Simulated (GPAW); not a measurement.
# A GW chain in GPAW: SnI2 (1T monolayer)

Wanted: ground state, empty states, screening and self-energy for SnI2 (1T monolayer).

Main program and level: GPAW 26.7.0; LDA and many-body steps on it, plane waves.

### 1. The structure

The cell holds 3 atoms: 1 Sn and 2 I. Cell: a = 4.128 Å, b = 4.128 Å, c = 14.400 Å, α = 90.0°, β = 90.0°, γ = 120.0°. Vacuum lies along c.

The start is a generated structure, not a measured one. Spin-orbit coupling is left out unless a step names it.

### 2. Relaxation

This step: GPAW 26.7.0; DFT, LDA, plane waves, PAW.

Gaps follow bond lengths, so the structure is brought to rest first.

run.py reads:

```python
import json
import numpy as np
from gpaw.mpi import world
from ase import Atoms
from ase.constraints import FixSymmetry
from ase.filters import FrechetCellFilter
from ase.optimize import BFGS
from gpaw import GPAW, PW, FermiDirac

atoms = Atoms(['Sn', 'I', 'I'],
    cell=[[4.1282098000, 0.0000000000, 0.0000000000],
      [-2.0641049000, 3.5751345590, 0.0000000000],
      [0.0000000000, 0.0000000000, 14.4000000000]],
    scaled_positions=[[0.0000000000, 0.0000000000, 0.5000000000],
      [0.3333333333, 0.6666666667, 0.6164894883],
      [0.6666666667, 0.3333333333, 0.3835105118]],
    pbc=(True, True, False))
atoms.set_constraint(FixSymmetry(atoms))
atoms.calc = GPAW(mode=PW(550),
    xc='LDA',
    kpts={'size': (9, 9, 1), 'gamma': True},
    occupations=FermiDirac(0.02),
    convergence={'density': 1e-5},
    txt='relax.txt')
steps = []
opt = BFGS(FrechetCellFilter(atoms, mask=[1, 1, 0, 0, 0, 1]), logfile='bfgs.log')
opt.attach(lambda: steps.append([atoms.get_potential_energy(), atoms.cell[:], atoms.positions.copy(), atoms.get_forces()]))
converged = opt.run(fmax=0.03, steps=50)
res = {'converged': bool(converged), 'steps': steps, 'cell': atoms.cell[:], 'frac': atoms.get_scaled_positions()}

if world.rank == 0:
    with open('result.json', 'w') as f:
        json.dump(res, f, default=lambda x: x.tolist())
```

The run is started by

```bash
$ mpirun -n 16 gpaw python run.py
```

Numbers of over 12 decimals in the logs are rounded to 6 here.

What it wrote:

```text
Step     Time          Energy          fmax
BFGS:    0        -9.426875        1.972819
BFGS:    1        -9.599239        1.599161
BFGS:    2        -9.978871        0.292170
BFGS:    3        -9.996607        0.065479
BFGS:    4        -9.997528        0.017170
```

It took 18 s on 16 MPI ranks of Arm Neoverse V2, shared host; peak memory 3 GiB; 4.1 min of CPU time.

The steps of the relaxation:

```csv
step,energy less that of the first step (eV),largest force (eV/Å)
1,0.0000,1.6607
2,-0.1724,1.3484
3,-0.5520,0.2650
4,-0.5697,0.0655
5,-0.5707,0.0172
```

The atoms that moved most (Å):

```csv
atom,dx,dy,dz,length
I2,0.000,0.000,0.156,0.156
I3,0.000,0.000,-0.156,0.156
```

The relaxed structure:

```
Sn I
1.0
     4.38936    0.00000    0.00000
    -2.19468    3.80130    0.00000
     0.00000    0.00000   14.40000
Sn I
1 2
Direct
  0.00000 0.00000 0.50000
  0.33333 0.66667 0.62732
  0.66667 0.33333 0.37268
```

### 3. Ground state

The ground-state density comes first.

run.py reads:

```python
import json
import numpy as np
from gpaw.mpi import world
from ase import Atoms
from gpaw import GPAW, PW, FermiDirac

atoms = Atoms(['Sn', 'I', 'I'],
    cell=[[4.3893605075, 0.0000000000, 0.0000000000],
      [-2.1946802538, 3.8012977059, 0.0000000000],
      [0.0000000000, 0.0000000000, 14.4000000000]],
    scaled_positions=[[0.0000000000, 0.0000000000, 0.5000000000],
      [0.3333333333, 0.6666666667, 0.6273153617],
      [0.6666666667, 0.3333333333, 0.3726846383]],
    pbc=(True, True, False))
calc = GPAW(mode=PW(450),
    xc='LDA',
    kpts={'size': (9, 9, 1), 'gamma': True},
    occupations=FermiDirac(0.001),
    nbands=-7,
    convergence={'density': 1e-6, 'bands': -3},
    maxiter=100,
    txt='gs.txt')
atoms.calc = calc
res = {'energy': atoms.get_potential_energy()}
kpts = calc.get_ibz_k_points()
res['kpts'] = kpts
res['eigenvalues'] = [calc.get_eigenvalues(kpt=k) for k in range(len(kpts))]
res['n_electrons'] = calc.get_number_of_electrons()
calc.write('gs.gpw')

if world.rank == 0:
    with open('result.json', 'w') as f:
        json.dump(res, f, default=lambda x: x.tolist())
```

The run is started by

```bash
$ mpirun -n 16 gpaw python run.py
```

What it wrote:

```text
__  _  _
 | _ |_)|_||  |
 |__||  | ||/\| - 26.7.0

Input parameters:
  mode=PW(ecut=450.000000),
  convergence={'density': 1e-06, 'bands': -3},
  kpts=MonkhorstPack(size=(9, 9, 1), gamma=True),
  maxiter=100,
  nbands=-7,
  occupations=Occupations(name='fermi-dirac', width=0.001, fixmagmom=False),
  xc=XC(name='LDA')
  [... matrices ...]
Diagonalizing LCAO Hamiltonian
Converting LCAO to pw mode

         I

       Sn

             I

Atoms  # Å, Bohr magnetons
|   | symbol |         x |        y |        z |    initial magnetic moments |
| 0 |     Sn |  0.000000 | 0.000000 | 7.200000 | ( 0.0000,  0.0000,  0.0000) |
| 1 |      I | -0.000000 | 2.534198 | 9.033341 | ( 0.0000,  0.0000,  0.0000) |
| 2 |      I |  2.194680 | 1.267099 | 5.366659 | ( 0.0000,  0.0000,  0.0000) |

Unit cell  # Å
| periodic |         x |        y |         z |   lengths |     angles |
|      yes |  4.389361 | 0.000000 |  0.000000 |  4.389361 |  90.000000 |
|      yes | -2.194680 | 3.801298 |  0.000000 |  4.389361 |  90.000000 |
|       no |  0.000000 | 0.000000 | 14.400000 | 14.400000 | 120.000000 |

Number of symmetries: 12
Symmetry operations  # r_c * U_cc + t_c -> r_c
|    | kind |            matrix            |
|  0 |  σ   |  1, 1, 0,  0,-1, 0,  0, 0, 1 |
|  1 |  S6  |  1, 1, 0, -1, 0, 0,  0, 0,-1 |
|  2 |  E   |  1, 0, 0,  0, 1, 0,  0, 0, 1 |
|  3 |  C2  |  1, 0, 0, -1,-1, 0,  0, 0,-1 |
|  4 |  C2  |  0, 1, 0,  1, 0, 0,  0, 0,-1 |
|  5 |  C3  |  0, 1, 0, -1,-1, 0,  0, 0, 1 |
|  6 |  S6  |  0,-1, 0,  1, 1, 0,  0, 0,-1 |
|  7 |  σ   |  0,-1, 0, -1, 0, 0,  0, 0, 1 |
|  8 |  σ   | -1, 0, 0,  1, 1, 0,  0, 0, 1 |
|  9 |  i   | -1, 0, 0,  0,-1, 0,  0, 0,-1 |
| 10 |  C3  | -1,-1, 0,  1, 0, 0,  0, 0, 1 |
| 11 |  C2  | -1,-1, 0,  0, 1, 0,  0, 0,-1 |

BZ-sampling:
  Number of BZ points: 81
  Number of IBZ points: 12

  Monkhorst-Pack size: [9, 9, 1]
  Monkhorst-Pack shift: [0, 0, 0]

K-points  # in reciprocal-cell coordinates
|     |                                coordinates |     weight |
|   0 | (  0.00000000,   0.00000000,   0.00000000) | 0.01234568 |
|   1 | (  0.11111111,   0.00000000,   0.00000000) | 0.07407407 |
|   2 | (  0.22222222,  -0.11111111,   0.00000000) | 0.07407407 |
|   3 | (  0.22222222,   0.00000000,   0.00000000) | 0.07407407 |
|   4 | (  0.33333333,  -0.11111111,   0.00000000) | 0.14814815 |
|   5 | (  0.33333333,   0.00000000,   0.00000000) | 0.07407407 |
|   6 | (  0.33333333,   0.33333333,   0.00000000) | 0.02469136 |
|   7 | (  0.44444444,  -0.22222222,   0.00000000) | 0.07407407 |
|   8 | (  0.44444444,  -0.11111111,   0.00000000) | 0.14814815 |
|   9 | (  0.44444444,   0.00000000,   0.00000000) | 0.07407407 |
| ... |                                            |            |
|  11 | (  0.44444444,   0.44444444,   0.00000000) | 0.07407407 |

Plane wave coefficients: 5241
Cutoff: 450.000000 eV

Spin-components: 1 (collinear spins)
Bands:           21
Projectors:      16
Spin-degeneracy: 2
Datatype:        complex128

  Storage: CPU
  Wave functions: 20_978_496 bytes (1_311_156 per core)
  Projectors: 22_976_448 bytes (1_436_028 per core)
  [... matrices ...]
Parallelization:
  kpt:    4
  domain: 4
  band:   1

Density:
  Valence electrons: 28.0
  Components: 1
  Grid points: [24 24 72]
  Charge: 0.0  # |e|

Potential:
  Grid points: [24 24 72]

species:
  Sn:
    name:    Tin
    Z:       50.0
    valence: 14
    core:    36
    charge:  0.0  # [|e|]
    compensation charges:
      type: gauss
      rc: 0.38  # [Å]
      lmax: 2
    cutoffs:
      filter: 2.23  # [Å]
      core: 2.35  # [Å]
    projectors
    | kind |    occ | energy [eV] | rcut [Å] |
    |   5s |  2.000 |     -10.799 |    1.201 |
    |   5p |  2.000 |      -3.869 |    1.270 |
    |   4d | 10.000 |     -25.910 |    1.185 |
    |    s |        |      16.413 |    1.201 |
    |    p |        |      23.342 |    1.270 |
    |    d |        |       1.302 |    1.185 |

    Using partial waves for Sn as LCAO basis

  I:
    name:    Iodine
    Z:       53.0
    valence: 7
    core:    46
    charge:  0.0  # [|e|]
    compensation charges:
      type: gauss
      rc: 0.37  # [Å]
      lmax: 2
    cutoffs:
      filter: 2.06  # [Å]
      core: 2.90  # [Å]
    projectors
    | kind |    occ | energy [eV] | rcut [Å] |
    |   5s |  2.000 |     -17.626 |    1.164 |
    |   5p |  5.000 |      -7.241 |    1.164 |
    |    s |        |       9.585 |    1.164 |
    |    p |        |      19.970 |    1.164 |
    |    d |        |       0.000 |    1.164 |

    Using partial waves for I as LCAO basis

Reference energy: -554632.557268  # eV

eigensolver:
  PPCG
  Converge bands: -3
  niter=2

density mixing:
  MSR1-Mixer
  Pratt-step length: 0.05
  Maximum mixing coefficient: 0.75
  Old densities: 10
  SVD Regularization: 0.005
  Good broyden scale: 1.0
  Trust region scale: 1.0
  Backstep threshold: 4.0
  History deletion threshold: 6.0
  Fourier metric: weight=20.0, sigma=0.015

occupation numbers:
  Fermi-Dirac:
    width: 0.0010  # eV

poisson solver:
  ecut: 3600.000000  # eV

xc functional:
  name: None

Initialization done in: 0.864 s

convergence criteria:
- Maximum integral of absolute [dens]ity change: 1e-06 electrons / valence electron
- Maximum [total energy] change in last 3 cyles: 0.0005 eV / valence electron
- Maximum integral of absolute [eigenst]ate change: 4e-08 eV^2 / valence electron
maximum number of iterations: 100

SCF iterations
|iter     |     time |      energy | eigst |  dens |
|iter:   1|  |  -10.038032 | +1.08 |       |
|iter:   2|  |  -10.023037 | -0.37 | -1.49 |
|iter:   3|  |   -9.962447 | -1.74 | -1.54 |
|iter:   4|  |   -9.957569 | -3.06 | -1.94 |
|iter:   5|  |   -9.957526c| -4.23 | -2.48 |
|iter:   6|  |   -9.957490c| -5.14 | -3.12 |
|iter:   7|  |   -9.957491c| -6.36 | -3.60 |
|iter:   8|  |   -9.957491c| -7.27 | -4.15 |
|iter:   9|  |   -9.957491c| -7.57c| -4.85 |
|iter:  10|  |   -9.957491c| -8.02c| -5.74 |
|iter:  11|  |   -9.957491c| -8.34c| -6.21c|

Converged in 11 steps
SCF loop duration: 2.610 s (0.237 s/step)
Energy contributions relative to reference atoms: (reference = -554632.557268)
  [... matrices ...]
Energy contributions:
  Kinetic:          15.822163
  Coulomb:         -16.219916
  Zero:              0.001941
  External:          0.000000
  Xc:               -9.561680
  Entropy:          -0.000000
  Spinorbit:         0.000000
  ----------------------------
  Free energy:      -9.957491
  Extrapolated:     -9.957491

dipole moment: (-7.517976, -13.021516, 0.000136)  # |e|*Ang

Fermi level: -0.287
Eigenvalues  # (at kpt = [0.000, 0.000, 0.000])
| band index |      eig [eV] | occ [0-2] |
|          0 |       -22.325 |     2.000 |
|        ... |               |           |
|          6 |       -13.729 |     2.000 |
|          7 |        -7.719 |     2.000 |
|          8 |        -3.414 |     2.000 |
|          9 |        -2.943 |     2.000 |
|         10 |        -2.943 |     2.000 |
|         11 |        -2.735 |     2.000 |
|         12 |        -2.735 |     2.000 |
|         13 |        -2.015 |     2.000 |
|         14 |         0.306 |     0.000 |
|         15 |         1.269 |     0.000 |
|         16 |         1.269 |     0.000 |
|         17 |         3.555 |     0.000 |
|         18 |         4.177 |     0.000 |
|         19 |         4.839 |     0.000 |
|         20 |         5.433 |     0.000 |

Gap: 1.868 eV
Transition (v -> c):
  (s=0, k=2, n=13, [0.22, -0.11, 0.00]) -> (s=0, k=0, n=14, [0.00, 0.00, 0.00])
Direct/indirect transitions are different
Direct gap: 2.321 eV
Transition at: (s=0, k=0, n=13, [0.00, 0.00, 0.00])
vacuum-level: 4.323  # V
# Writing to gs.gpw (mode='')
  [... matrices ...]
```

The job ended after 5.5 s (16 MPI ranks; peak memory 2.4 GiB; 72 s of CPU time).

Numbers from this step:

```
total energy               : -9.957 eV
gap                        : 1.868 eV
k of the valence top       : 0.2222, -0.1111, 0
k of the conduction bottom : 0, 0, 0
least direct gap           : 2.321 eV
```

The gap is indirect, with the least direct gap 0.45 eV higher.

### 4. Bands along the symmetry lines

Levels along a band path, at the cheap level, show where the edges lie and whether the meshes to come will hold them.

run.py reads:

```python
import json
import numpy as np
from gpaw.mpi import world
from gpaw import GPAW

path = [[0.000000, 0.000000, 0.000000],
    [0.062500, 0.000000, 0.000000],
    [0.125000, 0.000000, 0.000000],
    [0.187500, 0.000000, 0.000000],
    [0.250000, 0.000000, 0.000000],
    [0.312500, 0.000000, 0.000000],
    [0.375000, 0.000000, 0.000000],
    [0.437500, 0.000000, 0.000000],
    [0.500000, 0.000000, 0.000000],
    [0.479167, 0.041667, 0.000000],
    [0.458333, 0.083333, 0.000000],
    [0.437500, 0.125000, 0.000000],
    [0.416667, 0.166667, 0.000000],
    [0.395833, 0.208333, 0.000000],
    [0.375000, 0.250000, 0.000000],
    [0.354167, 0.291667, 0.000000],
    [0.333333, 0.333333, 0.000000],
    [0.291667, 0.291667, 0.000000],
    [0.250000, 0.250000, 0.000000],
    [0.208333, 0.208333, 0.000000],
    [0.166667, 0.166667, 0.000000],
    [0.125000, 0.125000, 0.000000],
    [0.083333, 0.083333, 0.000000],
    [0.041667, 0.041667, 0.000000],
    [0.000000, 0.000000, 0.000000]]
calc = GPAW('gs.gpw').fixed_density(kpts=path,
    symmetry='off',
    nbands=24,
    convergence={'bands': 20},
    txt='bands.txt')
res = {}
kpts = calc.get_ibz_k_points()
res['kpts'] = kpts
res['eigenvalues'] = [calc.get_eigenvalues(kpt=k) for k in range(len(kpts))]
res['n_electrons'] = calc.get_number_of_electrons()

if world.rank == 0:
    with open('result.json', 'w') as f:
        json.dump(res, f, default=lambda x: x.tolist())
```

The run is started by

```bash
$ mpirun -n 16 gpaw python run.py
```

What it wrote:

```text
Diagonalizing LCAO Hamiltonian
Converting LCAO to pw mode
convergence criteria:
- Maximum integral of absolute [eigenst]ate change: 4e-08 eV^2 / valence electron
maximum number of iterations: 100

SCF iterations
|iter     |     time |      energy | eigst |  dens |
|iter:   1|  |             | +1.55 |       |
|iter:   2|  |             | +0.21 |       |
|iter:   3|  |             | -0.75 |       |
[...]
|iter:   9|  |             | -6.09 |       |
|iter:  10|  |             | -6.93 |       |
|iter:  11|  |             | -7.65c|       |
SCF steps: 11
  __  _  _
 | _ |_)|_||  |
 |__||  | ||/\| - 26.7.0

Input parameters:
  mode=PW(ecut=450.000000),
  convergence={'bands': 20},
  gpts=array([24, 24, 72]),
  kpts=KPoints(kpts=array([[0.      , 0.      , 0.      ],
         [0.0625  , 0.      , 0.      ],
         [0.125   , 0.      , 0.      ],
         [0.1875  , 0.      , 0.      ],
[...]
[0.479167, 0.041667, 0.      ],
         [0.458333, 0.083333, 0.      ],
[...]
[0.416667, 0.166667, 0.      ],
[...]
[0.25    , 0.25    , 0.      ],
[...]
[0.125   , 0.125   , 0.      ],
         [0.083333, 0.083333, 0.      ],
         [0.041667, 0.041667, 0.      ],
         [0.      , 0.      , 0.      ]])),
  maxiter=100,
  nbands=24,
  occupations=Occupations(name='fermi-dirac', width=0.001, fixmagmom=False),
  parallel={},
  symmetry=Symmetry(point_group=False, time_reversal=False),
  xc=XC(name='LDA')
  [... matrices ...]
timing:  # [seconds]
  Total: 0.036  # ━━━━━━━━━━━━━━━━━━━━━━━━━━━━━━━━━━━━━━━━━━━━━━━━━━━━━━━━━━━
```

Run time: 8.1 s. Hardware: 16 MPI ranks; peak memory 3.1 GiB; 1.8 min of CPU time.

This step gave:

```
gap                        : 1.875 eV
k of the valence top       : 0.125, 0.125, 0
k of the conduction bottom : 0, 0, 0
least direct gap           : 2.321 eV
```

The gap is 1.875 eV, +0.006 eV from the run before at this level.

Electronic bands along the path, in eV, zero at the top of the highest filled band:

```csv
point,band 11,band 12,band 13,band 14,band 15,band 16,band 17,band 18
Γ,-1.37,-1.17,-1.17,-0.45,1.88,2.84,2.84,5.12
halfway,-2.02,-1.67,-1.19,-0.18,2.52,3.32,3.51,5.35
M,-2.42,-1.62,-1.35,-0.83,2.66,3.54,3.60,4.72
halfway,-2.74,-1.66,-1.60,-0.41,3.22,3.33,3.72,5.30
K,-3.12,-1.68,-1.68,-0.26,3.35,3.35,4.06,6.62
halfway,-2.04,-1.66,-1.43,-0.07,2.93,3.16,3.54,5.61
Γ,-1.37,-1.17,-1.17,-0.45,1.88,2.84,2.84,5.12
```

### 5. Empty states on the mesh, 9×9×1 mesh, 555 bands

The sums over transitions need many empty states on a uniform mesh; this step solves for them.

run.py reads:

```python
import json
import numpy as np
from gpaw.mpi import world
from gpaw import GPAW

calc = GPAW('gs.gpw').fixed_density(kpts={'size': (9, 9, 1), 'gamma': True},
    parallel={'domain': 1, 'band': 1},
    txt='nscf.txt')
calc.diagonalize_full_hamiltonian(nbands=555)
calc.write('full.gpw', mode='all')
res = {}
kpts = calc.get_ibz_k_points()
res['kpts'] = kpts
res['eigenvalues'] = [calc.get_eigenvalues(kpt=k) for k in range(len(kpts))]
res['n_electrons'] = calc.get_number_of_electrons()

if world.rank == 0:
    with open('result.json', 'w') as f:
        json.dump(res, f, default=lambda x: x.tolist())
```

The run is started by

```bash
$ mpirun -n 12 gpaw python run.py
```

What it wrote:

```text
Diagonalizing LCAO Hamiltonian
Converting LCAO to pw mode
convergence criteria:
- Maximum integral of absolute [eigenst]ate change: 4e-08 eV^2 / valence electron
maximum number of iterations: 100

SCF iterations
|iter     |     time |      energy | eigst |  dens |
|iter:   1|  |             | +1.04 |       |
|iter:   2|  |             | -0.46 |       |
|iter:   3|  |             | -1.74 |       |
[...]
|iter:   7|  |             | -5.97 |       |
|iter:   8|  |             | -6.98 |       |
|iter:   9|  |             | -7.73c|       |
SCF steps: 9
  __  _  _
 | _ |_)|_||  |
 |__||  | ||/\| - 26.7.0

Input parameters:
  mode=PW(ecut=450.000000),
  convergence={'density': 1e-06, 'bands': -3},
  gpts=array([24, 24, 72]),
  kpts=MonkhorstPack(size=(9, 9, 1), gamma=True),
  maxiter=100,
  nbands=21,
  occupations=Occupations(name='fermi-dirac', width=0.001, fixmagmom=False),
  parallel={'domain': 1, 'band': 1},
  xc=XC(name='LDA')
Matrix size: 5203x5203
# Writing to full.gpw (mode='all')
  [... matrices ...]

timing:  # [seconds]
  Total: 161.114  # ━━━━━━━━━━━━━━━━━━━━━━━━━━━━━━━━━━━━━━━━━━━━━━━━━━━━━━━━━
```

Elapsed: 2.8 min, on 12 MPI ranks; peak memory 22 GiB.

Numbers from this step:

```yaml
gap: 1.868 eV
k_of_the_valence_top: 0.2222, -0.1111, 0
k_of_the_conduction_bottom: 0, 0, 0
least_direct_gap: 2.321 eV
k_points_computed: 12
lowest_point_of_the_top_converged_band_above_the_valence_top: 97.7750 eV
```

On this mesh the gap is 1.868 eV.

(Continued in part 2 of 2.)

[Paths, hosts, dates, memory and timing lines, banners, echoed tables and standing remarks are left out of the program output.]

[Logs are printed without paths, hosts, clocks, repeated set-up lines and the standing remarks that a program may print on its own settings, such as how far it seeks lower states.]

[Runs of the session that timed out or met a known fault of the program may be left out.]

[Hosts, paths, dates, database ids (printed as entryN), source tags and the programs' standing remarks are cut or masked in the printed files.]
